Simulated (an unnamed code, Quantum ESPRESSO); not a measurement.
# 2H-MoSe2, 2 layers, AA' stacking: the energy at a withheld member of a series

How the rows were computed: Quantum ESPRESSO 7.5, PBE-D3(BJ), GBRV ultrasoft. Cell and atoms are first relaxed with a D3(BJ) correction; each strained cell is then held and the atoms relax in it. A periodic run with 15 Å of vacuum in the starting cell gives the vacuum levels, and bands follow along a path. The series steps biaxial strain. Energies count from the lowest.

| biaxial strain | energy (eV) |
| --- | --- |
| -4 % | 0.2865 |
| -3 % | 0.1580 |
| -1 % | 0.0173 |
| 0 % | 0.0000 |
| 1 % | 0.0155 |
| 2 % | 0.0618 |
| 3 % | 0.1372 |
| 4 % | 0.2400 |

One more run was made and is withheld. What is the energy at −2 %?

**Worked estimate.** The rows at -3 % and -1 % give a slope of (0.0173 − (0.1580))/(−1 − (−3)) = −0.07035, so a straight line gives 0.0877 eV. A parabola through these and the row at -4 % gives 0.0683 eV.

**The withheld run.** 0.0689 eV. The line misses by +0.0188 and the parabola by −0.0006 eV. The parabola does better.

**Limits.** Semilocal gaps are too small; the 1×1 cell can't ripple over many cells under compression as a free sheet would. No spin-orbit coupling.

Measured cost of this study's runs, whether or not they are used above (MoSe2, 6 atoms), all on 4 MPI ranks of Arm Neoverse V1, shared host:

| program | run | level | k-mesh | cutoff | runs | wall time |
| --- | --- | --- | --- | --- | --- | --- |
| Quantum ESPRESSO's pw.x | relaxation of atoms | PBE-D3(BJ) | 12×12×1 | 50 Ry | 9 | 73 s to 14 min each |
| Quantum ESPRESSO's pw.x | SCF | PBE | 12×12×1 | 40 Ry | 9 | 42 to 59 s each |
| Quantum ESPRESSO's pp.x | post-processing | PBE | – | – | 9 | 0.99 to 1 s each |
| Quantum ESPRESSO's pw.x | bands at fixed density | PBE | – | 40 Ry | 9 | 74 to 95 s each |

Each time is that of one step. Some steps read the files of earlier runs, which need not all be listed here.
